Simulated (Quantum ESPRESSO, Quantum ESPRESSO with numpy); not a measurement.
# Zn2SeS ([001] superlattice of 1 + 1 monolayers, cell built by hand): Seebeck coefficient, 600 K against p-type doping, fitted and tested on a withheld row

The structure was built from a prototype and need not be the compound's stable phase.

System: Zn2SeS ([001] superlattice of 1 + 1 monolayers, cell built by hand), 2 Zn, 1 Se and 1 S in the cell, space group P-4m2. Cell as run: a = 3.883, b = 3.883, c = 5.485 Å, angles 90.0, 90.0, 90.0°, 4 atoms. From the study “Carriers in Zn2SeS ([001] superlattice of 1 + 1 monolayers, cell built by hand)”.

Method: DFT PBEsol, scalar-relativistic, plane waves, GBRV ultrasoft pseudopotentials (Quantum ESPRESSO 7.5). Settings shared by all rows: cutoff 45 Ry. At 300 K and 1e18 cm⁻³ the holes give a Lorenz number of 2.19e-8 V²/K², against 1.86e-8 for one parabolic band: non-parabolic or further bands raise it, and so does an edge that the interpolation resolves poorly, so the value is rough. Semilocal functionals usually give gaps that are too small, and light masses that are too light along with them. Spin–orbit coupling is left out, which can shift and split bands of the heavier elements. The cell was built by hand with ideal stacking and relaxed free-standing, without a substrate.

Mean of the diagonal.

Results; the value marked ? is withheld:

```csv
p-type doping (cm⁻³),"Seebeck coefficient, 600 K (μV/K)"
1.000e17,867.0
1.000e18,668.7
3.000e18,574.2
1.000e19,471.0
3.000e19,?
1.000e20,279.1
3.000e20,195.3
1.000e21,114.4
```

Fit the rows given and predict the Seebeck coefficient, 600 K at p-type doping = 3.000e19 cm⁻³.

**Law.** For a non-degenerate semiconductor the Seebeck coefficient moves by (k/e) ln 10 = 198 μV/K for each decade of carriers, a straight line in log10 n. Only rows with |S| over 200 μV/K (a picked bound, near the onset of degeneracy) and past any maximum of |S| are used. In symbols, S = c0 + c1 log10 n, with Seebeck coefficient, 600 K in μV/K.

**Fit.** Least squares on 5 rows: the means are 18.4954 for log10 n and 572 for the value; the sums about the means are Sxx = 5.00042 and Sxy = -980.751. So c1 = Sxy/Sxx = -196.134 and c0 = 572 − c1 × 18.4954 = 4199.57.

```csv
p-type doping (cm⁻³),log10 n,computed,fit,computed − fit
1.000e17,17,867.0,865.29,1.71
1.000e18,18,668.7,669.16,-0.46
3.000e18,18.477,574.2,575.60,-1.40
1.000e19,19,471.0,473.02,-2.02
1.000e20,20,279.1,276.89,2.21
```

The slope is -196 μV/K a decade, 99 % of the non-degenerate 198.

**Prediction.** At p-type doping = 3.000e19 cm⁻³, log10 n = 19.477, so the law predicts 379.47 μV/K. The computed value is 377.9 μV/K, 1.57 below the prediction (0.4 % of it). The row lies between fitted rows, so this is an interpolation. The miss is about equal to the rms residual of the fit, 1.68.

Measured cost of this study's runs, whether or not they are used above (Quantum ESPRESSO's pw.x, PBEsol, Zn2SeS, 4 atoms, cutoff 45 Ry), all on 4 MPI ranks of Intel Xeon at 2.70GHz, shared host:

| run | k-mesh | dense mesh | runs | wall time |
| --- | --- | --- | --- | --- |
| SCF | 6×6×4 | – | 2 | 20 to 21 s each |
| cell relaxation | 6×6×4 | – | 1 | 2.8 min |
| states at fixed density | 14×14×10 | 14×14×10 | 1 | 60 s |
| bands at fixed density | – | – | 2 | 19 to 50 s each |

Each time is that of one step. Some steps read the files of earlier runs, which need not all be listed here.

[Launcher and loader lines and one remark on files are left out of these logs.]

[Logs are printed without paths, hosts, clocks, repeated set-up lines and the standing remarks that a program may print on its own settings, such as how far it seeks lower states.]

[Hosts, paths, dates, database ids (printed as entryN), source tags and the programs' standing remarks are cut or masked in the printed files.]
